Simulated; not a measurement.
# F on W(110): change of the work function

Aim: the work function of W(110) at several coverages of F (hollow site), and the dipole that each adsorbate carries.

Main program and level: unnamed code; plane-wave DFT, PBE, built-in PAW.

## Step 1: Set-up

The cell holds 4 atoms: 4 W. Its edges and angles: a = 2.737 Å, b = 2.737 Å, c = 24.703 Å, α = 90.0°, β = 90.0°, γ = 70.5°. Vacuum lies along c.

## Step 2: The clean slab

The bare slab comes first, as the zero from which every change is counted. The two lowest layers are held at bulk places and the upper ones relax. The dipole correction removes the false field that a one-sided slab makes across the periodic vacuum, so each face gets a flat vacuum level of its own.

File input.yaml:

```yaml
crystal:
  lattice:
    - [2.2344574285, -1.58, 0.0]
    - [2.2344574285, 1.58, 0.0]
    - [0.0, 0.0, 24.7033722856]
  atoms:
    - { symbol: W, position: [0.0, 0.0, 0.3643227287] }
    - { symbol: W, position: [0.5, 0.5, 0.4547742429] }
    - { symbol: W, position: [0.0, 0.0, 0.5452257571] }
    - { symbol: W, position: [0.5, 0.5, 0.6356772713] }
kpoints:
  mp_grid: { grid: [12, 12, 1] }
hamiltonian:
  xc: pbe
scf:
  occupations: { method: fermi_dirac, width: 0.1 }
  convergence: { dr2_threshold: 1.0e-08 }
efield:
  axis: 3
  dipole_correction: true
  ramp_position: 0.97
  ramp_width: 0.06
relax:
  f_tol: 0.02
  max_steps: 60
  constraints: [{ sites: [0, 1] }]
output:
  write_potential: true
  write_density: true
  volumetric_format: npy
```

Started as:

```sh
dft run input.yaml --threads 4 --pin off --max-ram 16384MiB --backend cpu --events-out ev --progress --plain --runs-dir out
```

Numbers of over 12 decimals in the logs are rounded to 6 here.

Output:

```text
Engine: dft, aarch64-unknown-linux-gnu
Pseudopotentials: kind: paw
Pseudopotential: W, paw, valence charge 14, recommended cutoff 420 eV (normal), W.paw
Functional definition: PBE
  parameter kappa = 0.804
  parameter beta = 0.066725
  exchange = pbe_x(kappa = kappa, mu = beta*pi^2/3)
  correlation = pbe_c(beta = beta)
Crystal: 4 atoms, lattice volume = 174.428 Å³
Basis set: ecut = 420 eV, 3461 PW (Γ), exchange–correlation on 40×40×360 points (8 copies of the dense FFT grid, shifted against one another)
Bands: 34, of which v1, the nominal top of the filled ones, is band 28 counted from 1 (27 counted from 0)
Symmetry: 4 space group operations
k-points: 43 of 144
Non-local potential: W, projectors of the file, l = 0: 3, l = 1: 2, l = 2: 2, l = 3: 1
PAW form: soft (Blöchl's): semilocal exchange-correlation on the pseudo side does not see the compensation charge
PAW one-centre angular grid: W, 590 points (default); XC on 64 Gauss nodes
Initial density: superposition of atomic densities (neutral atoms: chi_scale 0, normalization atom), corrected by the library's trained network
Initial wavefunctions: pseudopotential atomic-orbital guess
Functional: x = pbe(κ = 0.804, μ = 0.219515), c = pbe(β = 0.066725)
SCF iter   1: F=—  HF=-41536.547941 eV  |F-HF|=—  |Δ(HF+E_count)|=         —  Δρ=9.69e-3  dr2=1.99e0  ethr=1.77e-3  p=0.000 e·Å  D=4.83e-14 V/Å  ΔV_dip=-0.00 eV  dr2_dipole=2.75e-7  V_vac-E_F(+/−)=5.06/5.06 eV  ⟨swp⟩=7.9  Hψ=15776  notcnv=0  defer=16
efield: sawtooth ramp at fractional position 0.9700 (set: `efield.ramp_position`, or a place that a band, a saddle search or an elastic batch's reference lends), width 0.0600; the density the first Hamiltonian is built on has a dipole p = 0.000 e·Å; the dipole correction subtracts the counter field D = 4.83e-14 V/Å, which shifts the + side's vacuum level by -0.00 eV against the − side's; the planar-averaged density in the ramp window peaks in size at 1.1e-5 e/Å³
automatic band count: the SCF goes on with 40 bands, as 34 were too few: the levels above may hold too much charge
preconditioner: auto → LDOS  [metal: Δε(μ)=0.044 eV  Ē_g=6.098 eV  σ=0.100 eV  W_gap=0.11  n_scr=16 (ndim 8)  ℏωp=13.8 eV  f_vac=0.562  D(μ)=3.18/eV (n_scr^D=14)  β→1.0]
SCF iter   2: F=—  HF=-41536.463453 eV  |F-HF|=—  |Δ(HF+E_count)|=   8.45e-2  Δρ=3.80e-3  dr2=1.53e-1  ethr=1.77e-3  p=-0.000 e·Å  D=-1.41e-5 V/Å  ΔV_dip=0.00 eV  dr2_dipole=9.41e-8  V_vac-E_F(+/−)=4.91/4.91 eV  ⟨swp⟩=2.0  Hψ=2409  notcnv=0  defer=46
SCF iter   3: F=—  HF=-41536.454051 eV  |F-HF|=—  |Δ(HF+E_count)|=   9.40e-3  Δρ=7.33e-4  dr2=4.77e-3  ethr=2.73e-4  p=-0.000 e·Å  D=-5.84e-6 V/Å  ΔV_dip=0.00 eV  dr2_dipole=2.39e-8  V_vac-E_F(+/−)=4.90/4.90 eV  ⟨swp⟩=1.9  Hψ=2195  notcnv=0  defer=48
SCF iter   4: F=—  HF=-41536.453642 eV  |F-HF|=—  |Δ(HF+E_count)|=   4.09e-4  Δρ=2.26e-4  dr2=2.83e-4  ethr=8.51e-6  p=-0.000 e·Å  D=-2.80e-6 V/Å  ΔV_dip=0.00 eV  dr2_dipole=3.72e-9  V_vac-E_F(+/−)=4.90/4.90 eV  ⟨swp⟩=2.2  Hψ=2210  notcnv=0  defer=48
SCF iter   5: F=—  HF=-41536.453616 eV  |F-HF|=—  |Δ(HF+E_count)|=   2.57e-5  Δρ=8.21e-5  dr2=9.88e-6  ethr=5.05e-7  p=-0.000 e·Å  D=-1.58e-6 V/Å  ΔV_dip=0.00 eV  dr2_dipole=4.44e-10  V_vac-E_F(+/−)=4.90/4.90 eV  ⟨swp⟩=2.8  Hψ=2489  notcnv=0  defer=48
SCF iter   6: F=—  HF=-41536.453677 eV  |F-HF|=—  |Δ(HF+E_count)|=   6.09e-5  Δρ=1.85e-5  dr2=1.78e-6  ethr=1.76e-8  p=-0.000 e·Å  D=-3.96e-7 V/Å  ΔV_dip=0.00 eV  dr2_dipole=1.10e-14  V_vac-E_F(+/−)=4.90/4.90 eV  ⟨swp⟩=3.0  Hψ=2816  notcnv=0  defer=46
SCF iter   7: F=—  HF=-41536.453677 eV  |F-HF|=—  |Δ(HF+E_count)|=   1.78e-7  Δρ=5.89e-6  dr2=9.96e-8  ethr=3.18e-9  p=-0.000 e·Å  D=-1.01e-7 V/Å  ΔV_dip=0.00 eV  dr2_dipole=1.15e-12  V_vac-E_F(+/−)=4.90/4.90 eV  ⟨swp⟩=2.1  Hψ=2209  notcnv=0  defer=46
SCF iter   8: F=—  HF=-41536.453677 eV  |F-HF|=—  |Δ(HF+E_count)|=   1.72e-7  Δρ=2.09e-6  dr2=1.13e-8  ethr=1.79e-11  p=-0.000 e·Å  D=-5.65e-8 V/Å  ΔV_dip=0.00 eV  dr2_dipole=6.97e-14  V_vac-E_F(+/−)=4.90/4.90 eV  ⟨swp⟩=12.3  Hψ=12536  notcnv=0
SCF iter   9: F=-41536.453677 eV  HF=-41536.453677 eV  |F-HF|=2.90e-9  |Δ(HF+E_count)|=   2.45e-9  Δρ=6.34e-7  dr2=1.02e-9  ethr=1.79e-11  p=-0.000 e·Å  D=-1.55e-8 V/Å  ΔV_dip=0.00 eV  dr2_dipole=4.30e-15  V_vac-E_F(+/−)=4.90/4.90 eV  ⟨swp⟩=10.8  Hψ=10717  notcnv=0
SCF 1 converged in 9 iterations: F = -41536.453677 eV  dr2 = 1.02e-9
  greatest PAW one-centre occupation: 1.000 electrons in one spin orbital (limit 2), on the W atom at site 0 (counted from 0), in its partial waves of l = 0
relax step   1: F+E_penalty+E_count = -41536.45367728 eV  Δ(F+E_penalty+E_count) = +0.000e0 eV  max|allowed force component| = 6.535e-1 eV/Å  Δτ_max = 0.0000 Å  (9 SCF iters, accepted)
Bands: 40, of which v1, the nominal top of the filled ones, is band 28 counted from 1 (27 counted from 0)
Initial density: handed on by an earlier stage of this run
Initial wavefunctions: those handed on with the density
iter 1 solved again at ethr=9.58e-4 eV; its pass at ethr=3.10e-3 eV (dr2=5.36e-1 eV) is discarded
SCF iter   1: F=—  HF=-41536.451060 eV  |F-HF|=—  |Δ(HF+E_count)|=         —  Δρ=7.55e-3  dr2=5.51e-1  ethr=9.58e-4  p=-0.000 e·Å  D=-4.98e-7 V/Å  ΔV_dip=0.00 eV  dr2_dipole=8.25e-2  V_vac-E_F(+/−)=4.92/4.92 eV  ⟨swp⟩=1.6  Hψ=6453  notcnv=0  defer=49
efield: sawtooth ramp at fractional position 0.9700 (set: `efield.ramp_position`, or a place that a band, a saddle search or an elastic batch's reference lends), width 0.0600; the density the first Hamiltonian is built on has a dipole p = -0.000 e·Å; the dipole correction subtracts the counter field D = -4.98e-7 V/Å, which shifts the + side's vacuum level by +0.00 eV against the − side's; the planar-averaged density in the ramp window peaks in size at 4.2e-6 e/Å³
preconditioner: auto → LDOS  [metal: Δε(μ)=0.008 eV  Ē_g=6.108 eV  σ=0.100 eV  W_gap=0.02  n_scr=16 (ndim 8)  ℏωp=13.8 eV  f_vac=0.561  D(μ)=3.03/eV (n_scr^D=12)  β→1.0]
SCF iter   2: F=—  HF=-41536.439067 eV  |F-HF|=—  |Δ(HF+E_count)|=   1.20e-2  Δρ=5.12e-3  dr2=1.98e-1  ethr=9.58e-4  p=0.007 e·Å  D=7.37e-3 V/Å  ΔV_dip=-0.18 eV  dr2_dipole=2.51e-3  V_vac-E_F(+/−)=4.72/4.90 eV  ⟨swp⟩=2.7  Hψ=2768  notcnv=0  defer=49
SCF iter   3: F=—  HF=-41536.411540 eV  |F-HF|=—  |Δ(HF+E_count)|=   2.75e-2  Δρ=1.14e-3  dr2=8.39e-3  ethr=3.53e-4  p=0.005 e·Å  D=5.11e-3 V/Å  ΔV_dip=-0.13 eV  dr2_dipole=6.86e-5  V_vac-E_F(+/−)=4.79/4.91 eV  ⟨swp⟩=2.4  Hψ=2949  notcnv=0  defer=49
[...]
SCF iter   4: F=—  HF=-41536.466247 eV  |F-HF|=—  |Δ(HF+E_count)|=   1.02e-3  Δρ=1.79e-4  dr2=1.18e-4  ethr=9.14e-6  p=0.004 e·Å  D=3.68e-3 V/Å  ΔV_dip=-0.09 eV  dr2_dipole=5.74e-7  V_vac-E_F(+/−)=4.81/4.90 eV  ⟨swp⟩=2.5  Hψ=2483  notcnv=0  defer=49
SCF iter   5: F=—  HF=-41536.466260 eV  |F-HF|=—  |Δ(HF+E_count)|=   1.35e-5  Δρ=5.43e-5  dr2=8.97e-6  ethr=2.11e-7  p=0.003 e·Å  D=3.19e-3 V/Å  ΔV_dip=-0.08 eV  dr2_dipole=8.65e-7  V_vac-E_F(+/−)=4.82/4.90 eV  ⟨swp⟩=2.2  Hψ=2723  notcnv=0  defer=49
SCF iter   6: F=—  HF=-41536.466316 eV  |F-HF|=—  |Δ(HF+E_count)|=   5.58e-5  Δρ=1.68e-5  dr2=2.41e-6  ethr=1.60e-8  p=0.003 e·Å  D=2.93e-3 V/Å  ΔV_dip=-0.07 eV  dr2_dipole=2.53e-8  V_vac-E_F(+/−)=4.83/4.90 eV  ⟨swp⟩=2.8  Hψ=3011  notcnv=0  defer=49
SCF iter   7: F=—  HF=-41536.466316 eV  |F-HF|=—  |Δ(HF+E_count)|=   9.87e-8  Δρ=6.68e-6  dr2=1.22e-7  ethr=4.30e-9  p=0.003 e·Å  D=2.81e-3 V/Å  ΔV_dip=-0.07 eV  dr2_dipole=1.60e-9  V_vac-E_F(+/−)=4.83/4.90 eV  ⟨swp⟩=2.0  Hψ=2145  notcnv=0  defer=49
SCF iter   8: F=—  HF=-41536.466316 eV  |F-HF|=—  |Δ(HF+E_count)|=   1.35e-7  Δρ=2.67e-6  dr2=2.96e-8  ethr=2.18e-10  p=0.003 e·Å  D=2.77e-3 V/Å  ΔV_dip=-0.07 eV  dr2_dipole=8.00e-10  V_vac-E_F(+/−)=4.83/4.90 eV  ⟨swp⟩=3.0  Hψ=3071  notcnv=0  defer=49
SCF iter   9: F=-41536.466316 eV  HF=-41536.466316 eV  |F-HF|=3.74e-9  |Δ(HF+E_count)|=   1.98e-8  Δρ=7.34e-7  dr2=1.32e-9  ethr=1.79e-11  p=0.003 e·Å  D=2.76e-3 V/Å  ΔV_dip=-0.07 eV  dr2_dipole=5.96e-13  V_vac-E_F(+/−)=4.83/4.90 eV  ⟨swp⟩=11.1  Hψ=11214  notcnv=0
SCF 3 converged in 9 iterations: F = -41536.466316 eV  dr2 = 1.32e-9
relax step   3: F+E_penalty+E_count = -41536.46631625 eV  Δ(F+E_penalty+E_count) = -1.264e-2 eV  max|allowed force component| = 9.000e-2 eV/Å  Δτ_max = 0.0345 Å  (9 SCF iters, accepted)
SCF iter   1: F=—  HF=-41536.467006 eV  |F-HF|=—  |Δ(HF+E_count)|=         —  Δρ=7.95e-4  dr2=4.51e-3  ethr=1.73e-4  p=0.003 e·Å  D=2.76e-3 V/Å  ΔV_dip=-0.07 eV  dr2_dipole=5.29e-4  V_vac-E_F(+/−)=4.83/4.90 eV  ⟨swp⟩=2.1  Hψ=2956  notcnv=0  defer=49
efield: sawtooth ramp at fractional position 0.9700 (set: `efield.ramp_position`, or a place that a band, a saddle search or an elastic batch's reference lends), width 0.0600; the density the first Hamiltonian is built on has a dipole p = 0.003 e·Å; the dipole correction subtracts the counter field D = 2.76e-3 V/Å, which shifts the + side's vacuum level by -0.07 eV against the − side's; the planar-averaged density in the ramp window peaks in size at 2.5e-6 e/Å³
preconditioner: auto → LDOS  [metal: Δε(μ)=0.042 eV  Ē_g=6.069 eV  σ=0.100 eV  W_gap=0.10  n_scr=16 (ndim 8)  ℏωp=13.8 eV  f_vac=0.561  D(μ)=3.08/eV (n_scr^D=14)  β→1.0]
SCF iter   2: F=—  HF=-41536.466782 eV  |F-HF|=—  |Δ(HF+E_count)|=   2.25e-4  Δρ=3.58e-4  dr2=1.22e-3  ethr=8.05e-6  p=0.002 e·Å  D=2.05e-3 V/Å  ΔV_dip=-0.05 eV  dr2_dipole=4.65e-5  V_vac-E_F(+/−)=4.85/4.90 eV  ⟨swp⟩=2.0  Hψ=2582  notcnv=0  defer=49
SCF iter   3: F=—  HF=-41536.466693 eV  |F-HF|=—  |Δ(HF+E_count)|=   8.84e-5  Δρ=1.37e-4  dr2=1.44e-4  ethr=2.17e-6  p=0.002 e·Å  D=2.31e-3 V/Å  ΔV_dip=-0.06 eV  dr2_dipole=1.26e-5  V_vac-E_F(+/−)=4.84/4.90 eV  ⟨swp⟩=2.0  Hψ=2277  notcnv=0  defer=49
SCF iter   4: F=—  HF=-41536.466668 eV  |F-HF|=—  |Δ(HF+E_count)|=   2.55e-5  Δρ=3.26e-5  dr2=6.82e-6  ethr=2.57e-7  p=0.002 e·Å  D=2.20e-3 V/Å  ΔV_dip=-0.05 eV  dr2_dipole=8.20e-7  V_vac-E_F(+/−)=4.84/4.90 eV  ⟨swp⟩=3.4  Hψ=3097  notcnv=0  defer=49
SCF iter   5: F=—  HF=-41536.466723 eV  |F-HF|=—  |Δ(HF+E_count)|=   5.51e-5  Δρ=1.10e-5  dr2=2.53e-7  ethr=1.22e-8  p=0.002 e·Å  D=2.19e-3 V/Å  ΔV_dip=-0.05 eV  dr2_dipole=5.43e-9  V_vac-E_F(+/−)=4.84/4.90 eV  ⟨swp⟩=2.5  Hψ=2375  notcnv=0  defer=49
SCF iter   6: F=—  HF=-41536.466723 eV  |F-HF|=—  |Δ(HF+E_count)|=   2.64e-7  Δρ=4.53e-6  dr2=3.51e-8  ethr=4.52e-10  p=0.002 e·Å  D=2.20e-3 V/Å  ΔV_dip=-0.05 eV  dr2_dipole=1.68e-10  V_vac-E_F(+/−)=4.84/4.90 eV  ⟨swp⟩=2.8  Hψ=3016  notcnv=0  defer=49
SCF iter   7: F=-41536.466723 eV  HF=-41536.466723 eV  |F-HF|=5.69e-9  |Δ(HF+E_count)|=   7.88e-8  Δρ=1.73e-6  dr2=9.35e-9  ethr=1.79e-11  p=0.002 e·Å  D=2.20e-3 V/Å  ΔV_dip=-0.05 eV  dr2_dipole=1.03e-12  V_vac-E_F(+/−)=4.84/4.90 eV  ⟨swp⟩=11.5  Hψ=11409  notcnv=0
SCF 4 converged in 7 iterations: F = -41536.466723 eV  dr2 = 9.35e-9
relax step   4: F+E_penalty+E_count = -41536.46672319 eV  Δ(F+E_penalty+E_count) = -4.069e-4 eV  max|allowed force component| = 1.129e-2 eV/Å  Δτ_max = 0.0139 Å  (7 SCF iters, accepted)
NSCF: frozen V_eff on 43 k-points
the band table was solved once a step of the walk had ended and its energy, with any forces and stress, was formed, with the checks that follow a solve (9071 applications of the Hamiltonian). They found nothing against the state; the energy, forces and stress were not computed again (output.eigenvalues in the input reference)
WARN: The output density's exchange-correlation potential varies sharply where the density is thin. Do not read a vacuum level from v_tot or v_xc, or from such a field of the output density. On a cell that repeats whose density bears no net charge and no dipole along the vacuum's axis use v_es (v_loc + v_h of the components); under efield.dipole_correction with no amplitude use v_es + v_field, which holds any externa [...]
SCF converged after 7 iterations
Free energy (F): -41536.466723 eV
Harris-Foulkes:  -41536.466723 eV  (|F-HF|=5.69e-9)
Internal energy: -41536.366955 eV  (E = F + TS)
E sigma→0 (E₀):  -41536.416839 eV
Entropy (-TS):   -0.099768 eV (-24.942 meV/atom)
Fermi energy:    5.203880 eV
Dipole field:    D = 0.002197 V/Å  (p = 0.002118 e·Å, saw-weighted, corrected)
Work function:   Φ+ = 4.8447 eV   Φ− = 4.8989 eV
Levels:          The Fermi level and band energies are counted from a zero that moves with the ramp; work functions are not
--- Per-component energies (eV) ---
  E_band       = -1291.057248
  E_kinetic    = 1792.505388
  E_local      = -71121.558076  (includes V_loc(G=0)·N_el)
  E_nonlocal   = 4.576205
  E_hartree    = 34741.224890
  E_xc         = -1063.352008
  E_vxc        = -949.335306  (∫ρ·V_xc dr)
  E_paw        = -34249.938995  (= ΣΔE_a)
  E_vpaw       = -499.704010  (= ΣTr[D̂ρ^β])
  E_aug_tail   = -0.000235  (compensation charges beyond the density's cutoff)
  E_efield     = 0.000002  (sawtooth field / dipole correction)
  E_vefield    = -0.001025  (∫n·V_field dr)
  E_ewald      = 28360.175874
  E_smearing   = -0.099768  (= −TS)
  E_closure    = -0.000000  (closes the sum)
  Σ components = -41536.466723   (vs F -41536.466723, Δ=0.00e0)
--- Forces (eV/Å), atoms counted from 1 ---
  atom   1  W      0.00000000     0.00000000     0.36117714
  atom   2  W      0.00000000    -0.00000000    -0.34159757
  atom   3  W      0.00000000    -0.00000000    -0.00830034
  atom   4  W      0.00000000    -0.00000000    -0.01129449
  max |Σ_I F_I| component: 1.53e-5 eV/Å
--- Band table (eV; the first three rows and the last of 43) ---
  k-point 0: bands = [... 24 lower, 3.7540, 3.7892, 3.9762, 4.5401, 4.8127, 5.7605, 6.0199, 6.9297, ... 8 higher]
  k-point 1: bands = [... 24 lower, 3.5720, 3.7614, 4.1231, 4.4811, 4.8136, 5.3411, 6.2452, 6.7515, ... 8 higher]
  k-point 2: bands = [... 24 lower, 3.3977, 3.5331, 3.9616, 4.3822, 4.9156, 5.2947, 6.6226, 6.6532, ... 8 higher]
  k-point 42: bands = [... 24 lower, 3.7933, 5.7375, 5.8442, 6.2645, 6.3571, 6.8712, 7.2505, 8.8378, ... 8 higher]
--- Relaxed structure (4 steps of the walk, 3 accepted, 0 SCFs on fresh bases) ---
  F+E_penalty+E_count = -41536.46672319 eV   max|allowed force component| = 1.129e-2 eV/Å
  atoms:
    - { symbol: W, position: [0.0, 0.0, 0.3643227287] }
    - { symbol: W, position: [0.5, 0.5, 0.4547742429] }
    - { symbol: W, position: [-6.653931166577865e-19, 6.653931166577865e-19, 0.546759] }
    - { symbol: W, position: [0.5, 0.5, 0.635499] }
```

Run time: 30 s. Hardware: 4 threads of Arm Neoverse V1, shared host; peak memory 0.59 GiB.

Relaxation path:

| step | energy less that of the first step (eV) | largest force component (eV/Å) |
| --- | --- | --- |
| 1 | 0.0000 | 0.6535 |
| 2 | 0.0440 | 1.3654 |
| 3 | -0.0126 | 0.0900 |
| 4 | -0.0130 | 0.0113 |

Relaxation step 2 was tried and not accepted.

Forces are held to the 4 operations that the run works with; a distortion that breaks them can't arise in this run.

The atoms that moved most (Å):

| atom | dx | dy | dz | length |
| --- | --- | --- | --- | --- |
| W3 | 0.000 | 0.000 | 0.038 | 0.038 |

Numbers from this step:

```
energy at zero smearing        : -41536.4168 eV
work function, upper face      : 4.845 eV
work function, lower face      : 4.899 eV
dipole along the normal        : 0.002118 e·Å
step between the vacuum levels : -0.05428 eV
```

Running mean over 2.234 Å of the planar mean; the ramp of the sawtooth is left out. Electron's electrostatic potential energy less the Fermi level against z:

| z (Å) | electron's electrostatic potential energy less the Fermi level (eV) |
| --- | --- |
| 3.5 | 4.90 |
| 4.0 | 4.90 |
| 4.5 | 4.90 |
| 5.0 | 4.89 |
| 5.5 | 4.86 |
| 6.0 | 4.75 |
| 6.5 | 4.41 |
| 7.0 | 3.30 |
| 7.5 | -0.135 |
| 8.0 | -5.75 |
| 8.5 | -10.5 |
| 9.0 | -12.2 |
| 9.5 | -12.5 |
| 10.0 | -12.6 |
| 10.5 | -12.7 |
| 11.0 | -12.7 |
| 11.5 | -12.7 |
| 12.0 | -12.5 |
| 12.5 | -12.4 |
| 13.0 | -12.6 |
| 13.5 | -12.8 |
| 14.0 | -13.0 |
| 14.5 | -13.1 |
| 15.0 | -12.9 |
| 15.5 | -12.5 |
| 16.0 | -11.5 |
| 16.5 | -7.95 |
| 17.0 | -2.27 |
| 17.5 | 2.24 |
| 18.0 | 4.06 |
| 18.5 | 4.61 |
| 19.0 | 4.78 |
| 19.5 | 4.82 |
| 20.0 | 4.84 |
| 20.5 | 4.84 |
| 21.0 | 4.84 |
| 21.5 | 4.84 |

The relaxation took 4 steps and lowered the energy by 0.013 eV; the largest force on the free atoms ends at 0.011 eV/Å.

The work function of the upper face is 4.84 eV.

[end of part 1 of 4]

[Logs are printed without paths, hosts, clocks, repeated set-up lines and the standing remarks that a program may print on its own settings, such as how far it seeks lower states.]

[Hosts, paths, dates, database ids (printed as entryN), source tags and the programs' standing remarks are cut or masked in the printed files.]

[Maps of the electrostatic potential energy from the program leave out the sawtooth potential of an applied field or a dipole correction, so their vacuum need not be flat; planar profiles and work functions include it.]
